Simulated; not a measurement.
**Simulated STM of 1T-CdClBr, 2 layers, AA**

Aim: Tersoff-Hamann images and vacuum spectra of 1T-CdClBr, 2 layers, AA.

Main program and level: unnamed code; plane-wave DFT, r2SCAN-D4, built-in PAW, in the first sound run; inputs show where later runs differ.

## Step 1: The starting structure

The cell holds 6 atoms: 2 Br, 2 Cd and 2 Cl. Its edges and angles: a = 3.990 Å, b = 3.990 Å, c = 45.598 Å, α = 90.0°, β = 90.0°, γ = 120.0°. Vacuum lies along c.

## Step 2: Relaxation

The starting cell is a guess, so the in-plane lattice and the atoms are relaxed first, with the slab cut off from its images along the normal.

File input.yaml:

```yaml
crystal:
  lattice:
    - [3.99, 0.0, 0.0]
    - [-1.995, 3.4554413611, 0.0]
    - [0.0, 0.0, 45.5977049512]
  atoms:
    - { symbol: Br, position: [0.6666666667, 0.3333333333, 0.4199772778] }
    - { symbol: Cd, position: [0.0, 0.0, 0.4458431692] }
    - { symbol: Cl, position: [0.3333333333, 0.6666666667, 0.4654587879] }
    - { symbol: Br, position: [0.6666666667, 0.3333333333, 0.5345412121] }
    - { symbol: Cd, position: [0.0, 0.0, 0.5604071035] }
    - { symbol: Cl, position: [0.3333333333, 0.6666666667, 0.5800227222] }
  periodic: [true, true, false]
kpoints:
  mp_grid: { grid: [8, 8, 1] }
hamiltonian:
  xc: r2scan
  dispersion: d4
scf:
  occupations: { method: fermi_dirac, width: 0.05 }
  convergence: { dr2_threshold: 1.0e-09 }
relax:
  f_tol: 0.015
  max_steps: 90
  cell: {}
output:
  write_potential: true
  write_density: true
  volumetric_format: npy
```

On the command line:

```
> dft run input.yaml --threads 4 --pin off --max-ram 6144MiB --backend cpu --events-out ev --progress --plain --runs-dir out
```

Numbers of over 12 decimals in the logs are rounded to 6 here.

What it wrote:

```text
Warning: relax.cell: scf.convergence.dr2_threshold = 1e-9 eV is looser than the 2.00527657366e-10 eV advised for a relaxation that steers and ends on the stress (1e-10 eV for each atom of the cell: 6, times the square of relax.cell.stress_2d_tol = 0.05 N/m over 17.3 Å (the atoms' height at the walk's start and 5 Å past either face), 2.891e-2 GPa, over a crystal's default 0.05). What an SCF threshold leaves in a stress goes as its square root, and in the free energy as the threshold itself, and one threshold admits the most on a small cell: [figures from the program's tests cut] Set scf.convergence.dr2_threshold to 2.00527657366e-10 eV or tighter. [rest of the remark cut]
Engine: dft, aarch64-unknown-linux-gnu
Pseudopotentials: kind: paw
Pseudopotential: Br, paw, valence charge 7, recommended cutoff 500 eV (meta_gga), Br.paw
Pseudopotential: Cd, paw, valence charge 20, recommended cutoff 500 eV (meta_gga), Cd.paw
Pseudopotential: Cl, paw, valence charge 7, recommended cutoff 500 eV (meta_gga), Cl.paw
Functional definition: r2SCAN
  parameter k0 = 0.174
  parameter k1 = 0.065
  parameter a1 = 4.9479
  exchange = r2scan_x(k0 = k0, k1 = k1, a1 = a1)
  correlation = r2scan_c
Crystal: 6 atoms, lattice volume = 628.665 Å³
Basis set: ecut = 500 eV, 16097 PW (Γ), exchange–correlation on 120×120×1440 points (64 copies of the dense FFT grid, shifted against one another)
Bands: 41, of which v1, the nominal top of the filled ones, is band 34 counted from 1 (33 counted from 0)
Symmetry: 6 space group operations
Space group: P3m1 (ITA 156), of the structure as read, at distance tolerance 8.6e-5 Å
k-points: 10 of 64 (time reversal used)
Non-local potential: Br, projectors of the file, l = 0: 2, l = 1: 2, l = 2: 2
Non-local potential: Cd, projectors of the file, l = 0: 3, l = 1: 2, l = 2: 2, l = 3: 1
Non-local potential: Cl, projectors of the file, l = 0: 2, l = 1: 2, l = 2: 2
PAW form: soft (Blöchl's): semilocal exchange-correlation on the pseudo side does not see the compensation charge
PAW frozen core: Br, regenerated for the run's functional (the file was generated under x = pbe(κ = 0.804, μ = 0.219515), c = pbe(β = 0.066725))
PAW frozen core: Cd, regenerated for the run's functional (the file was generated under x = pbe(κ = 0.804, μ = 0.219515), c = pbe(β = 0.066725))
PAW frozen core: Cl, regenerated for the run's functional (the file was generated under x = pbe(κ = 0.804, μ = 0.219515), c = pbe(β = 0.066725))
PAW one-centre angular grid: Br, 302 points (default); XC on 160 Gauss nodes
PAW one-centre angular grid: Cd, 590 points (default); XC on 160 Gauss nodes
PAW one-centre angular grid: Cl, 302 points (default); XC on 160 Gauss nodes
Initial density: superposition of atomic densities (neutral atoms: chi_scale 0, normalization atom), corrected by the library's trained network
Initial wavefunctions: pseudopotential atomic-orbital guess
Functional: x = r2scan, c = r2scan; τ floored in thin density (d = 2e-4 eV/Å³)
SCF iter   1: F=—  HF=-24294.208658 eV  |F-HF|=—  |Δ(HF+E_count)|=         —  Δρ=2.63e-3  dr2=2.73e-2  dr2_τ=5.49e-2  ethr=1.77e-3  ⟨swp⟩=18.4  Hψ=3107  notcnv=0  defer=7
preconditioner: auto → Resta (q_TF=auto, 1.883 Å⁻¹)  ε∞=1.6  [insulator: Δε(μ)=3.734 eV  Ē_g=13.303 eV  σ=0.050 eV  W_gap=1.00  n_scr=68 (ndim 8)  ℏωp=10.7 eV  f_vac=0.764  D(μ)=0.00/eV (n_scr^D=0)  ε∞_Penn≈1.6  vacuum switching on, ρ_ref=1.3e-2 e/Å³]
SCF iter   2: F=—  HF=-24294.281575 eV  |F-HF|=—  |Δ(HF+E_count)|=   7.29e-2  Δρ=1.44e-3  dr2=6.42e-3  dr2_τ=1.13e-3  ethr=4.01e-5  ⟨swp⟩=3.4  Hψ=1177  notcnv=0  defer=25
SCF iter   3: F=—  HF=-24294.284641 eV  |F-HF|=—  |Δ(HF+E_count)|=   3.07e-3  Δρ=4.01e-4  dr2=1.93e-3  dr2_τ=1.25e-4  ethr=9.44e-6  ⟨swp⟩=3.1  Hψ=794  notcnv=0  defer=25
SCF iter   4: F=—  HF=-24294.284377 eV  |F-HF|=—  |Δ(HF+E_count)|=   2.64e-4  Δρ=6.06e-5  dr2=6.58e-5  dr2_τ=6.84e-6  ethr=2.84e-6  ⟨swp⟩=3.0  Hψ=814  notcnv=0  defer=25
SCF iter   5: F=—  HF=-24294.284383 eV  |F-HF|=—  |Δ(HF+E_count)|=   5.90e-6  Δρ=2.68e-5  dr2=2.84e-6  dr2_τ=5.63e-7  ethr=9.68e-8  ⟨swp⟩=3.1  Hψ=868  notcnv=0  defer=25
SCF iter   6: F=—  HF=-24294.284576 eV  |F-HF|=—  |Δ(HF+E_count)|=   1.93e-4  Δρ=9.41e-6  dr2=5.02e-7  dr2_τ=4.90e-8  ethr=4.18e-9  ⟨swp⟩=3.3  Hψ=985  notcnv=0  defer=25
SCF iter   7: F=—  HF=-24294.284577 eV  |F-HF|=—  |Δ(HF+E_count)|=   1.09e-6  Δρ=2.45e-6  dr2=4.63e-8  dr2_τ=4.69e-9  ethr=7.38e-10  ⟨swp⟩=2.5  Hψ=712  notcnv=0  defer=25
SCF iter   8: F=—  HF=-24294.284577 eV  |F-HF|=—  |Δ(HF+E_count)|=   8.93e-8  Δρ=7.18e-7  dr2=6.59e-9  dr2_τ=4.03e-10  ethr=6.81e-11  ⟨swp⟩=3.1  Hψ=829  notcnv=0  defer=25
SCF iter   9: F=-24294.284577 eV  HF=-24294.284577 eV  |F-HF|=1.53e-9  |Δ(HF+E_count)|=   4.14e-9  Δρ=3.27e-7  dr2=6.85e-10  dr2_τ=6.16e-11  ethr=1.47e-12  ⟨swp⟩=12.4  Hψ=3434  notcnv=0
SCF 1 converged in 9 iterations: F = -24294.284577 eV  dr2 = 6.85e-10
  greatest PAW one-centre occupation: 1.002 electrons in one spin orbital (limit 2), on the Cd atom at site 4 (counted from 0), in its partial waves of l = 1
relax step   1: F+E_penalty+E_count = -24294.28457673 eV  Δ(F+E_penalty+E_count) = +0.000e0 eV  max|allowed force component| = 3.226e0 eV/Å  Δτ_max = 0.0000 Å  P = +18.595 N/m  Ω = 628.665 Å³  fix = [c, alpha, beta]  reactions: c +0.000 N/m  (9 SCF iters, accepted)
Crystal: 6 atoms, lattice volume = 641.926 Å³
Basis set: ecut = 500 eV, 16433 PW (Γ), exchange–correlation on 120×120×1440 points (64 copies of the dense FFT grid, shifted against one another)
Initial density: handed on by an earlier stage of this run
Initial wavefunctions: those handed on with the density
iter 1 solved again at ethr=1.82e-4 eV; its pass at ethr=3.10e-3 eV (dr2=1.23e-1 eV) is discarded
SCF iter   1: F=—  HF=-24296.226521 eV  |F-HF|=—  |Δ(HF+E_count)|=         —  Δρ=3.67e-3  dr2=1.24e-1  dr2_τ=1.45e0  ethr=1.82e-4  ⟨swp⟩=4.5  Hψ=2714  notcnv=0
preconditioner: auto → Resta (q_TF=auto, 1.877 Å⁻¹)  ε∞=1.7  [insulator: Δε(μ)=3.421 eV  Ē_g=12.810 eV  σ=0.050 eV  W_gap=1.00  n_scr=68 (ndim 8)  ℏωp=10.6 eV  f_vac=0.758  D(μ)=0.00/eV (n_scr^D=0)  ε∞_Penn≈1.7  vacuum switching on, ρ_ref=1.2e-2 e/Å³]
SCF iter   2: F=—  HF=-24296.174805 eV  |F-HF|=—  |Δ(HF+E_count)|=   5.17e-2  Δρ=1.86e-3  dr2=1.59e-2  dr2_τ=1.32e-3  ethr=1.82e-4  ⟨swp⟩=7.0  Hψ=940  notcnv=0  defer=2
SCF iter   3: F=—  HF=-24296.172291 eV  |F-HF|=—  |Δ(HF+E_count)|=   2.51e-3  Δρ=9.48e-4  dr2=2.47e-3  dr2_τ=1.65e-4  ethr=2.34e-5  ⟨swp⟩=3.3  Hψ=806  notcnv=0  defer=21
[...]
relax step   6: F+E_penalty+E_count = -24296.84218622 eV  Δ(F+E_penalty+E_count) = -1.417e-2 eV  max|allowed force component| = 4.720e-2 eV/Å  Δτ_max = 0.1367 Å  P = -0.421 N/m  Ω = 613.255 Å³  energy of the carried Pulay correction = +9.417e-4 eV  fix = [c, alpha, beta]  reactions: c -0.000 N/m  (12 SCF iters, accepted)
[...]
relax step   7: F+E_penalty+E_count = -24296.84483231 eV  Δ(F+E_penalty+E_count) = -2.646e-3 eV  max|allowed force component| = 2.158e-2 eV/Å  Δτ_max = 0.0170 Å  P = +0.087 N/m  Ω = 605.612 Å³  energy of the carried Pulay correction = +1.418e-3 eV  fix = [c, alpha, beta]  reactions: c +0.000 N/m  (9 SCF iters, accepted)
[...]
relax step   8: F+E_penalty+E_count = -24296.84490887 eV  Δ(F+E_penalty+E_count) = -7.655e-5 eV  max|allowed force component| = 6.942e-3 eV/Å  Δτ_max = 0.0081 Å  P = -0.005 N/m  Ω = 606.475 Å³  energy of the carried Pulay correction = +1.364e-3 eV  fix = [c, alpha, beta]  reactions: c -0.000 N/m  (8 SCF iters, accepted)
Initial wavefunctions: pseudopotential atomic-orbital guess (no wavefunctions were taken with the density)
iter 1 solved again at ethr=3.82e-6 eV; its pass at ethr=3.10e-3 eV (dr2=2.60e-3 eV) is discarded
SCF iter   1: F=—  HF=-24296.843904 eV  |F-HF|=—  |Δ(HF+E_count)|=         —  Δρ=2.84e-5  dr2=6.18e-7  dr2_τ=6.10e-6  ethr=3.82e-6  ⟨swp⟩=4.8  Hψ=4299  notcnv=0
eigensolver tolerance schedule: the retry pair's looser diagonalisation over-reported the residual by 4198.26 of it (diagonalisation noise at an unbounded share of the residual, at the tolerance the schedule requests for it); recorded, not acted on — ethr = c·dr2/N_el stays at c = 1.0e-1
preconditioner: auto → Resta (q_TF=auto, 1.895 Å⁻¹)  ε∞=1.7  [insulator: Δε(μ)=3.764 eV  Ē_g=12.805 eV  σ=0.050 eV  W_gap=1.00  n_scr=56 (ndim 8)  ℏωp=10.9 eV  f_vac=0.728  D(μ)=0.00/eV (n_scr^D=0)  ε∞_Penn≈1.7  vacuum switching on, ρ_ref=1.2e-2 e/Å³]
SCF iter   2: F=—  HF=-24296.843601 eV  |F-HF|=—  |Δ(HF+E_count)|=   3.02e-4  Δρ=1.40e-5  dr2=1.85e-7  dr2_τ=2.64e-7  ethr=9.09e-10  ⟨swp⟩=5.1  Hψ=1483  notcnv=0
SCF iter   3: F=—  HF=-24296.843602 eV  |F-HF|=—  |Δ(HF+E_count)|=   5.23e-7  Δρ=3.94e-6  dr2=6.36e-8  dr2_τ=2.22e-8  ethr=2.72e-10  ⟨swp⟩=2.3  Hψ=705  notcnv=0
SCF iter   4: F=—  HF=-24296.843602 eV  |F-HF|=—  |Δ(HF+E_count)|=   2.63e-8  Δρ=8.03e-7  dr2=4.31e-9  dr2_τ=1.92e-9  ethr=9.36e-11  ⟨swp⟩=3.7  Hψ=910  notcnv=0
iter 5 met the thresholds in force, and the SCF goes on: an eigenvalue changes by 4.26 meV, over its tolerance of 1.07 meV (output.eigenvalues, Limitations)
SCF iter   5: F=-24296.843602 eV  HF=-24296.843602 eV  |F-HF|=8.37e-10  |Δ(HF+E_count)|=  2.26e-10  Δρ=3.26e-7  dr2=4.85e-10  dr2_τ=2.44e-10  ethr=1.47e-12  ⟨swp⟩=20.9  Hψ=3726  notcnv=0
iter 6 met the thresholds in force, and the SCF goes on: an eigenvalue changes by 2.88 meV, over its tolerance of 1.01 meV (output.eigenvalues, Limitations)
SCF iter   6: F=-24296.843602 eV  HF=-24296.843602 eV  |F-HF|=2.66e-10  |Δ(HF+E_count)|=  5.24e-10  Δρ=1.24e-7  dr2=3.68e-11  dr2_τ=1.23e-11  ethr=1.00e-12  ⟨swp⟩=7.6  Hψ=2581  notcnv=0
Mixer restart at iter 6: flushing history
SCF iter   7: F=-24296.843602 eV  HF=-24296.843602 eV  |F-HF|=8.73e-11  |Δ(HF+E_count)|=  2.47e-10  Δρ=6.37e-8  dr2=2.03e-11  dr2_τ=6.34e-13  ethr=1.00e-12  ⟨swp⟩=9.1  Hψ=2684  notcnv=0
SCF 9 converged in 7 iterations: F = -24296.843602 eV  dr2 = 2.03e-11
relax step   9: F+E_penalty+E_count = -24296.84360179 eV  Δ(F+E_penalty+E_count) = +1.307e-3 eV  max|allowed force component| = 6.969e-3 eV/Å  Δτ_max = 0.0000 Å  P = -0.011 N/m  Ω = 606.475 Å³  fix = [c, alpha, beta]  reactions: c -0.000 N/m  stress off target by 1.13e-2 N/m on what of the cell is left free  SCF on the basis re-selected at this cell (its energy is not comparable with the rows above)  (7 SCF iters)
basis re-selected at this cell: Δ(F+E_penalty+E_count) = +1.307e-3 eV, ΔP = -0.006 N/m vs the last step (what re-selecting the basis moved, of the pressure what is left beyond the Pulay correction that the steps carried, after the strain that the cell walked since its last selection, with what the two solves' SCF thresholds leave and, on support functions, any second-order correction that the steps lacked; it is no m [...]
WARN: The output density's exchange-correlation potential varies sharply where the density is thin. Do not read a vacuum level from v_tot or v_xc, or from such a field of the output density. On a cell that repeats whose density bears no net charge and no dipole along the vacuum's axis use v_es (v_loc + v_h of the components); under efield.dipole_correction with no amplitude use v_es + v_field, which holds any externa [...]
SCF converged after 7 iterations
an eigenvalue changed by more than its tolerance at an iteration that met the thresholds in force, so the SCF went on 2 times, its first undamped step at iteration 6: the last check found none over its tolerance
Free energy (F): -24296.843602 eV
Harris-Foulkes:  -24296.843602 eV  (|F-HF|=8.73e-11)
Internal energy: -24296.843602 eV  (E = F + TS)
E sigma→0 (E₀):  -24296.843602 eV
Fermi energy:    -5.730452 eV
--- Per-component energies (eV) ---
  E_band       = -1987.692235
  E_kinetic    = 1599.568930
  E_local      = -250802.159029  (includes V_loc(G=0)·N_el)
  E_nonlocal   = 269.923486
  E_hartree    = 124506.457586
  E_xc         = -1044.660233
  E_vxc        = -986.906774  (∫ρ·V_xc dr)
  E_paw        = -14089.718996  (= ΣΔE_a)
  E_vpaw       = -1140.740433  (= ΣTr[D̂ρ^β])
  E_aug_tail   = 0.000084  (compensation charges beyond the density's cutoff)
  E_vtau       = 59.705863  (kinetic-family band-sum trace: ∫τ·v_τ [+ j·A + Jᵃ·Aᵃ] dr)
  E_ewald      = 115265.941318
  E_disp       = -0.478006  (pairwise vdW)
  E_core_change = -1.718742  (= ΣΔE_core)
  E_smearing   = -0.000000  (= −TS)
  E_closure    = -0.000000  (closes the sum)
  Σ components = -24296.843602   (vs F -24296.843602, Δ=0.00e0)
--- Forces (eV/Å), atoms counted from 1 ---
  atom   1  Br     0.00000000     0.00000000     0.00696894
  atom   2  Cd     0.00000000     0.00000000    -0.00416636
  atom   3  Cl     0.00000000    -0.00000000    -0.00418783
  atom   4  Br     0.00000000     0.00000000    -0.00065451
  atom   5  Cd     0.00000000     0.00000000     0.00078365
  atom   6  Cl     0.00000000    -0.00000000     0.00125786
  max |Σ_I F_I| component: 1.75e-6 eV/Å
--- 2D stress c σ (N/m, compression-positive) ---
       -0.011300       0.000000       0.000000
        0.000000      -0.011300       0.000000
        0.000000       0.000000      -0.000000
  P = ½ c Tr σ = -0.0113 N/m
--- Band table (eV; the first three rows and the last of 10) ---
  k-point 0: bands = [... 30 lower, -7.7592, -7.7592, -7.6533, -7.6533, -3.8897, -3.3393, -1.4948 (-1.4948°), -1.3503 (-1.3503°), ... 3 higher]
  k-point 1: bands = [... 30 lower, -8.1683, -8.0250, -7.8167, -7.7051, -3.4272, -3.0403, -0.9522 (-0.9522°), -0.8071 (-0.8071°), ... 3 higher]
  k-point 2: bands = [... 30 lower, -8.5454, -8.1391, -7.9280, -7.8001, -2.8649, -2.6537, -0.6500 (-0.6500°), -0.3636 (-0.3636°), ... 3 higher]
  k-point 9: bands = [... 30 lower, -8.5768, -8.3329, -8.2351, -8.0256, -2.6236, -2.4342, 0.3169, 0.6079, ... 3 higher]
  ° read free of the cell's end (the report's vacuum.weakly_bound_levels)
--- Relaxed structure (8 steps of the walk, 8 accepted, 1 SCFs on fresh bases) ---
  F+E_penalty+E_count = -24296.84360179 eV   max|allowed force component| = 6.969e-3 eV/Å   (the final SCF, on the basis selected at the relaxed cell)
  cell:  # Å, volume = 606.4751 Å³
    - [3.918950, -2.6293897662914102e-18, 0]
    - [-1.959475, 3.393910, 0]
    - [0, 0, 45.5977049512]
  atoms:
    - { symbol: Br, position: [0.666667, 0.333333, 0.400124] }
    - { symbol: Cd, position: [4.49367132359201e-18, 0, 0.435218] }
    - { symbol: Cl, position: [0.333333, 0.666667, 0.465959] }
    - { symbol: Br, position: [0.666667, 0.333333, 0.534708] }
    - { symbol: Cd, position: [-3.9340600846436165e-18, 0, 0.569709] }
    - { symbol: Cl, position: [0.333333, 0.666667, 0.600533] }
```

Elapsed: 2.5 min, on 4 threads of Arm Neoverse V2, shared host; peak memory 2.1 GiB; 9.8 min of CPU time.

Relaxation path:

```
step  energy less that of the first step (eV)  largest force component (eV/Å)  volume (Å³)
   1                                   0.0000                          3.2258       628.67
   2                                  -1.8887                          1.5527       641.93
   3                                  -2.3609                          0.6272       639.06
   4                                  -2.4888                          0.2256       631.55
   5                                  -2.5434                          0.1085       619.94
   6                                  -2.5576                          0.0472       613.26
   7                                  -2.5603                          0.0216       605.61
   8                                  -2.5603                          0.0069       606.48
  9*                                  -2.5590                          0.0070       606.48
```

Relaxation steps marked * repeat the geometry before them on a plane-wave basis chosen anew for their cell, so energy and pressure can jump there.

Forces are held to the 6 operations that the run works with; a distortion that breaks them can't arise in this run.

```
cell as run  before  after  change
      a (Å)   3.990  3.919  -1.8 %
      b (Å)   3.990  3.919  -1.8 %
```

The atoms that moved most (Å, along periodic axes as changes of fractional coordinates times the final cell, across vacuum about the mean position):

```
atom     dx     dy      dz  length
 Cl6  0.000  0.000   0.935   0.935
 Br1  0.000  0.000  -0.905   0.905
 Cd2  0.000  0.000  -0.484   0.484
 Cd5  0.000  0.000   0.424   0.424
 Cl3  0.000  0.000   0.023   0.023
 Br4  0.000  0.000   0.008   0.008
```

Final coordinates:

```xyz
6
Lattice="3.9189 0.0000 0.0000 -1.9595 3.3939 0.0000 0.0000 0.0000 45.5977" Properties=species:S:1:pos:R:3
Br    1.9595    1.1313   18.2447
Cd    0.0000    0.0000   19.8449
Cl    0.0000    2.2626   21.2466
Br    1.9595    1.1313   24.3814
Cd    0.0000    0.0000   25.9774
Cl    0.0000    2.2626   27.3829
```

This step gave:

* gap on the k-mesh: 3.764 eV

The lattice constant a goes from 3.990 to 3.919 Å.

(Continued in part 2 of 3.)

[Logs are printed without paths, hosts, clocks, repeated set-up lines and the standing remarks that a program may print on its own settings, such as how far it seeks lower states.]

[Hosts, paths, dates, database ids (printed as entryN), source tags and the programs' standing remarks are cut or masked in the printed files.]
